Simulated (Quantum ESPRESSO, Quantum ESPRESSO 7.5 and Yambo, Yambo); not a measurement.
**HfS2 (1T monolayer): bands and cutoff in G0W0 with Yambo**

Aim: raise bands and screening cutoff together for HfS2 (1T monolayer) and follow gap.

Main program and level: Quantum ESPRESSO 7.5 and Yambo 5.3.0; PBE and many-body steps on it, plane waves.

## (1) The structure

The cell holds 3 atoms: 1 Hf and 2 S. Its edges and angles: a = 3.650 Å, b = 3.650 Å, c = 16.000 Å, α = 90.0°, β = 90.0°, γ = 120.0°. Vacuum lies along c.

As a file:

```cif
data_structure
_symmetry_space_group_name_H-M 'P 1'
_symmetry_Int_Tables_number 1
_cell_length_a 3.6503
_cell_length_b 3.6503
_cell_length_c 16.0000
_cell_angle_alpha 90.000
_cell_angle_beta 90.000
_cell_angle_gamma 120.000
_cell_volume 184.64
loop_
_atom_site_label
_atom_site_type_symbol
_atom_site_fract_x
_atom_site_fract_y
_atom_site_fract_z
_atom_site_occupancy
Hf1 Hf 0.00000 0.00000 0.50000 1
S2 S 0.33333 0.66667 0.59032 1
S3 S 0.66667 0.33333 0.40968 1
```

The structure was relaxed with PBE. The runs that relaxed it are not among those shown. Spin-orbit coupling is left out unless a step names it.

## (2) Empty states on the mesh, 6×6×1 mesh, 369 bands

This step: Quantum ESPRESSO 7.5; DFT, PBE, plane waves, norm-conserving pseudopotentials.

The sums over transitions need many empty states on a uniform mesh; this step solves for them.

File pw.in:

```
&control
  calculation = 'nscf'
  prefix = 'x'
  outdir = 'o'
  pseudo_dir = 'pseudo'
/
&system
  ibrav = 0
  nat = 3
  ntyp = 2
  ecutwfc = 50.0
  nbnd = 369
  force_symmorphic = .true.
/
&electrons
  conv_thr = 1e-9
  electron_maxstep = 80
  diago_full_acc = .true.
  diago_thr_init = 5e-6
/
ATOMIC_SPECIES
  Hf 178.49 Hf.upf
  S 32.06 S.upf
CELL_PARAMETERS angstrom
  3.6503445249 -0.0000000002 0.0000000000
  -1.8251722622 3.1612910912 0.0000000000
  0.0000000000 0.0000000000 16.0000000000
ATOMIC_POSITIONS crystal
  Hf 0.0000000000 0.0000000000 0.5000000000
  S 0.3333333333 0.6666666667 0.5903232012
  S 0.6666666667 0.3333333333 0.4096767988
K_POINTS automatic
  6 6 1 0 0 0
```

The run is started by

```bash
$ OMP_NUM_THREADS=1 mpirun -n 8 pw.x -nk 4 -in pw.in > pw.out
```

The log of the run:

```text
Program PWSCF v.7.5 starts

     This program is part of the open-source Quantum ESPRESSO suite
     for quantum simulation of materials; please cite
         "P. Giannozzi et al., J. Phys.:Condens. Matter 21 395502 (2009);
         "P. Giannozzi et al., J. Phys.:Condens. Matter 29 465901 (2017);
         "P. Giannozzi et al., J. Chem. Phys. 152 154105 (2020);
     in publications or presentations arising from this work. More details at

     Atomic positions and unit cell read from directory:
     o/x.save/

     Message from routine setup:
[...]
88.8704

          k = 0.0000 0.3849 0.0000 (  7430 PWs)   bands (ev):

[...]
26.8067  27.5049  27.5759  27.7129  27.9133  28.4380  28.8739  29.1191
     [... 35 further rows ...]
    87.4840  87.6784  87.7022  87.7081  87.9098  88.0235  88.0359  88.3192
    88.4058

          k =-0.0000-0.5774 0.0000 (  7426 PWs)   bands (ev):

     [... further k-points ...]

     highest occupied, lowest unoccupied level (ev):    -1.4963   -0.1634

     XML data file, pseudopotentials, collected wavefunctions

=------------------------------------------------------------------------------=
   JOB DONE.
=------------------------------------------------------------------------------=
```

Wall time 49 s (8 MPI ranks of Arm Neoverse V1, shared host); peak memory 1.5 GiB; 6.5 min of CPU time.

This step gave:

- gap: 1.333 eV
- k of the valence top: 0, 0, 0
- k of the conduction bottom: 0, -0.5, 0
- least direct gap: 2.101 eV
- k points computed: 7
- lowest point of the top converged band, above the valence top: 88.6349 eV

On this mesh the gap is 1.333 eV.

The density comes from a self-consistent run that is not shown.

## (3) Conversion and set-up

This step: Yambo 5.3.0; conversion and set-up on PBE, plane waves, norm-conserving pseudopotentials.

The states are converted to the many-body program's format and the q mesh is built.

The run is started by

```bash
$ (cd o/x.save; p2y > p2y.log; mv SAVE ../..); yambo > setup.log
```

The log of the run:

```text
 Yambo, version 5.3.0

 [02] CORE Variables Setup
 =========================

  [02.01] Unit cells
  ==================

  Cell kind             :  HCP
  Atoms in the cell     :  Hf  S
  number of Hf atoms    :  1
  number of S  atoms    :  2

  List of atomic masses
  Mass of Hf    :  178.4900
  Mass of S     :  32.06000

  List of atomic coordinates    : [cc]
  Hf1       :   0.00000   0.00000  15.11781  order 1
  S1       : -0.29953E-10   3.9826       17.849      order 2
  S2       :   3.44908   1.99132  12.38683  order 3

[...]
BZ  Q-points                                      :   36

 K/Q-points units:
 rlu = crystal or reduced units; cc = cartesian coordinates; iku = interal k-units

 Q [1]          [rlu]:  0.000000  0.000000  0.000000
 Q [2]          [rlu]:  0.92093E-17  0.16667       0.0000
 Q [3]          [rlu]:  0.18419E-16  0.33333       0.0000
 Q [4]          [rlu]: -0.27628E-16 -0.50000       0.0000
 Q [5]          [rlu]:  0.166667  0.166667  0.000000
 Q [6]          [rlu]:  0.166667  0.333333  0.000000
 Q [7]          [rlu]:  0.333333  0.333333  0.000000

  [03.01] X indexes
  =================

   [03.01.01] Sigma indexes
   ========================

 [06] Game Over & Game summary
```

## (4) 86 bands, 108.8 eV

Now the one-shot GW correction: screening in the RPA, then the self-energy of the levels asked for.

This step: G0W0 on PBE, plane waves, norm-conserving pseudopotentials.

File gw1.in:

```
HF_and_locXC
gw0
dyson
ppa
em1d
rim_cut
rim_w
RandQpts= 3000000
RandGvec= 100 RL
CUTGeo= "slab z"
RandGvecW= 9 RL
EXXRLvcs= 50 Ry
VXCRLvcs= 200 Ry
Chimod= "HARTREE"
% BndsRnXp
 1 | 86 |
%
NGsBlkXp= 8 Ry
% LongDrXp
 1 | 1 | 0 |
%
% GbndRnge
 1 | 86 |
%
DysSolver= "n"
ExtendOut
PPAPntXp= 27.21138 eV
% QPkrange
 1 | 1 | 11 | 14 |
 4 | 4 | 11 | 14 |
%
```

The run is started by

```bash
$ OMP_NUM_THREADS=1 mpirun -n 8 yambo -F gw1.in -J gw1 -C gw1 > gw1.log
```

The log of the run:

```text
 Yambo, version 5.3.0

 [02] CORE Variables Setup
 =========================

  [... cell, symmetries and grids as in the set-up ...]

  [02.05] Energies & Occupations
  ==============================

  [X] === General ===
  [X] Electronic Temperature                        :  0.000000  0.000000 [eV K]
  [X] Bosonic    Temperature                        :  0.000000  0.000000 [eV K]
  [X] Finite Temperature mode                       : no
  [X] El. density                                   :  0.12998E+24 [cm-3]
  [X] Fermi Level                                   : -1.496327 [eV]

  [X] === Gaps and Widths ===
  [X] Conduction Band Min                           :  1.332934 [eV]
  [X] Valence Band Max                              :  0.000000 [eV]
  [X] Filled Bands                                  :  12
  [X] Empty Bands                                   :    13   369
  [X] Direct Gap                                    :  2.101190 [eV]
  [X] Direct Gap localized at k                     :  1
  [X] Indirect Gap                                  :  1.332934 [eV]
  [X] Indirect Gap between kpts                     :   1   4
  [X] Last valence band width                       :  1.727532 [eV]
  [X] 1st conduction band width                     :  1.477326 [eV]

 [03] Transferred momenta grid and indexing
 ==========================================

 IBZ Q-points                                      :   7
 BZ  Q-points                                      :   36

 K/Q-points units:
 rlu = crystal or reduced units; cc = cartesian coordinates; iku = interal k-units

 Q [1]          [rlu]:  0.000000  0.000000  0.000000
 Q [2]          [rlu]:  0.92093E-17  0.16667       0.0000
 Q [3]          [rlu]:  0.18419E-16  0.33333       0.0000
 Q [4]          [rlu]: -0.27628E-16 -0.50000       0.0000
 Q [5]          [rlu]:  0.166667  0.166667  0.000000
 Q [6]          [rlu]:  0.166667  0.333333  0.000000
 Q [7]          [rlu]:  0.333333  0.333333  0.000000

 [04] Coloumb potential Random Integration (RIM)
 ===============================================

 Performing RIM of v_slab

  [04.01] RIM initialization
  ==========================

  * Diagonal components only detected *

  8 x (sBL volume)        :  0.044240 [a.u.]
  sBZ random points       :  3000000
  Points outside the sBZ  :  24000829
  RL volume               :  0.199079 [a.u.]
  Integrated volume       :  0.199072 [a.u.]

  [04.02] RIM integrals
  =====================

  Gamma point sphere radius             :  0.041160 [a.u.]
  Points outside the sphere             :  2398884
  [Int_sBZ(q=0) 1/q^2]*(Vol_sBZ)^(-1/3) =:  7.559467
                                 should be <:  7.795600

  Summary of Coulomb integrals for non-metallic bands |Q|[au] RIM/Bare

  Q [1] 0.100000E-4 0.969710 * Q [2] 0.175293 1.032737
  Q [5] 0.303617 1.033899 * Q [3] 0.350587 1.028995
  Q [6] 0.463782 1.019143 * Q [4] 0.525880 1.015250
  Q [7] 0.607234 1.011641
  Non-periodic chartesian directions : none
  Optical renormalization            :  30.23562 [au]
  Polarizability dimension           : length

 [05] Coloumb potential CutOffslab
 =================================

 Cut directionsZ
 Slab Cutoff:Z
 Symmetry test passed : yes

 [06] Dipoles
 ============

  [06.01] Setup: observables and procedures
  =========================================

  [WARNING] [x,Vnl] slows the Dipoles computation. To neglect it rename the ns.kb_pp file

 [07] Dynamic Dielectric Matrix (PPA)
 ====================================

 [SLK-Inversion]  Pools        :  2
 [SLK-Inversion]  BLACS grid   :  2  2

 [WR./gw1//ndb.pp]---------------------------------------------------------------
  Brillouin Zone Q/K grids (IBZ/BZ)                :    7   36    7   36
  RL vectors                                       :   9439 [WF]
  Coulomb cutoff potential                         : slab z
  Electronic Temperature                           :  0.000000 [K]
  Bosonic    Temperature                           :  0.000000 [K]
[...]
RL vectors in the sum                            :   9439
  [r,Vnl] included                                 : yes
  Field direction                                  :  0.707107E-5  0.707107E-5   0.00000
  BZ energy Double Grid                            : no
  BZ energy DbGd points                            : 0
  BZ Q point size factor                           : -1.000000
  X Optical Averaged directions                    : none

 [08] Local Exchange-Correlation + Non-Local Fock
 ================================================

 [VXC] Plane waves :   59441
 [EXS] Plane waves :   7467

 QP @ state[ 1 ] K range:  1  1
 QP @ state[ 1 ] b range:  11  14
 QP @ state[ 2 ] K range:   4   4
 QP @ state[ 2 ] b range:  11  14

 [xc] Functional : Perdew, Burke & Ernzerhof(X)+Perdew, Burke & Ernzerhof(C)
 [xc] LIBXC used to calculate xc functional
  PP Number of Atomic Species                      :  2
  NLCC RL compoments                               :   59441
  PP Number of Atomic Species                      :  2
  NLCC RL compoments                               :   59441

 [xc] E_xc :  -10.51400 [Ha]
      E_xc :  -21.02800 [Ry]

  Local XC kind (lXC) : Perdew, Burke & Ernzerhof(X)+Perdew, Burke & Ernzerhof(C)
  Non-Local XC kind (nlXC) : Hartree-Fock

  Corrections @ K [1] :  [eV]
 <11|nlXC|11> = -16.01744  0.19564E-17 <11|lXC|11> = -13.59103  0.70806E-16
 <12|nlXC|12> = -16.01744  0.34821E-17 <12|lXC|12> = -13.59103 -0.94408E-16
 <13|nlXC|13> = -7.920624 -0.24395E-17 <13|lXC|13> = -13.30903  0.68717E-33
 <14|nlXC|14> = -7.920612 -0.17915E-17 <14|lXC|14> = -13.30903  0.75527E-15

  Corrections @ K [4] :  [eV]
 <11|nlXC|11> = -15.81068 -0.17136E-16 <11|lXC|11> = -12.60745  0.94408E-16
 <12|nlXC|12> = -16.18620 -0.43198E-17 <12|lXC|12> = -13.17997  0.47204E-16
 <13|nlXC|13> = -7.897412  0.19633E-18 <13|lXC|13> = -12.36546  0.14161E-15
 <14|nlXC|14> = -7.929120  0.52976E-19 <14|lXC|14> = -14.59204  0.23602E-16

 [09] Dyson equation: Newton solver
 ==================================

  [09.01] RIM-W interpolation
  ===========================

  [WARNING] RIM-W works only for 2D semiconductors with slab cutoff
  Found compatible q grid: 2D
  q_min[ 1 ]:  0.16667      0.54922E-11   0.0000     [rlu]
   0.166667  0.083333  0.000000 [iku]
  q_min[ 2 ]:  0.93501E-11  0.16667       0.0000     [rlu]
   0.19894E-10  0.16667       0.0000     [iku]
  G-vectors :   9
  G-vectors loaded:   63
  Number of interpolated frequencies:  2

  Evaluating coefficients q = 0
  Evaluating coefficients q = 0

  [09.02] RIM-W integrals
  =======================

  8 x (sBL volume)        :  0.044240 [a.u.]
  sBZ random points       :  3000000
  Points outside the sBZ  :  24000829
  RL volume               :  0.199079 [a.u.]
  Integrated volume       :  0.199072 [a.u.]

  [09.03] RIM integrals
  =====================

  Comparison between head Wc = W - v averages: < Wc > [au] RIM-W/RIM

   < -Wc [Q = 1] > 0.316372E-1 0.367056E-4 * < -Wc [Q = 2] > 0.004663 0.004477
   < -Wc [Q = 3] > 0.839095E-3 0.822298E-3 * < -Wc [Q = 4] > 0.287724E-3 0.284775E-3
   < -Wc [Q = 5] > 0.001221 0.001192 * < -Wc [Q = 6] > 0.404120E-3 0.399438E-3
   < -Wc [Q = 7] > 0.194862E-3 0.193538E-3

  Comparison between head Wc = W - v averages: < Wc > [au] RIM-W/RIM

   < -Wc [G = 1,G`=0] > 0.316372E-1 0.367056E-4 * < -Wc [G = 2,G`=0] >-0.002127 0.000000
   < -Wc [G = 3,G`=0] >-0.002127 0.000000 * < -Wc [G = 4,G`=0] > 0.511608E-4  0.00000
   < -Wc [G = 5,G`=0] > 0.511405E-4  0.00000 * < -Wc [G = 6,G`=0] > 0.113729E-3  0.00000
   < -Wc [G = 7,G`=0] > 0.113765E-3  0.00000 * < -Wc [G = 8,G`=0] >-0.331262E-4  0.00000
   < -Wc [G = 9,G`=0] >-0.331326E-4  0.00000

 [10] G0W0 (W PPA)
 =================

 [  GW  ] Bands range     :    1   86
 [GW/PPA] G damping       :  0.100000 [eV]

 QP @ state[ 1 ] K range:  1  1
 QP @ state[ 1 ] b range:  11  14
 QP @ state[ 2 ] K range:   4   4
 QP @ state[ 2 ] b range:  11  14

  Sc/G bands                                       :    1   86
  Sc/G damping                                     :  0.100000 ev
  Sc bands terminator                              : no
  Sx RL components                                 :   7467

  QP @ state[ 1 ] K range                          :  1  1
  QP @ state[ 1 ] b range                          :  11  14
  QP @ state[ 2 ] K range                          :   4   4
  QP @ state[ 2 ] b range                          :  11  14
  GF energies kind                                 : Perdew, Burke & Ernzerhof(X)+Perdew, Burke & Ernzerhof(C)
  GF WF`s kind                                     : Perdew, Burke & Ernzerhof(X)+Perdew, Burke & Ernzerhof(C)
  Xs energies kind                                 : Perdew, Burke & Ernzerhof(X)+Perdew, Burke & Ernzerhof(C)
  Xs WF`s kind                                     : Perdew, Burke & Ernzerhof(X)+Perdew, Burke & Ernzerhof(C)

 [14] Game Over & Game summary
```

Hardware: 8 MPI ranks.

Numbers from this step:

| Property | Result |
| --- | --- |
| G0W0 gap on the points computed | 2.987 eV |
| starting gap on the mesh | 1.333 eV |
| k of the valence top | 0, 0, 0 |
| k of the conduction bottom | 0, -0.5, 0 |
| least direct G0W0 gap on the computed points | 4.024 eV |
| Z at the valence top | 0.7598 |
| Z at the conduction bottom | 0.7750 |

The gap on the mesh goes from 1.33 eV to 2.99 eV, a correction of +1.65 eV.

(Part 1 of 2 ends here.)

[Paths, hosts, dates, memory and timing lines, banners, echoed tables and standing remarks are left out of the program output.]

[Logs are printed without paths, hosts, clocks, repeated set-up lines and the standing remarks that a program may print on its own settings, such as how far it seeks lower states.]

[Runs of the session that timed out or met a known fault of the program may be left out.]

[Hosts, paths, dates, database ids (printed as entryN), source tags and the programs' standing remarks are cut or masked in the printed files.]
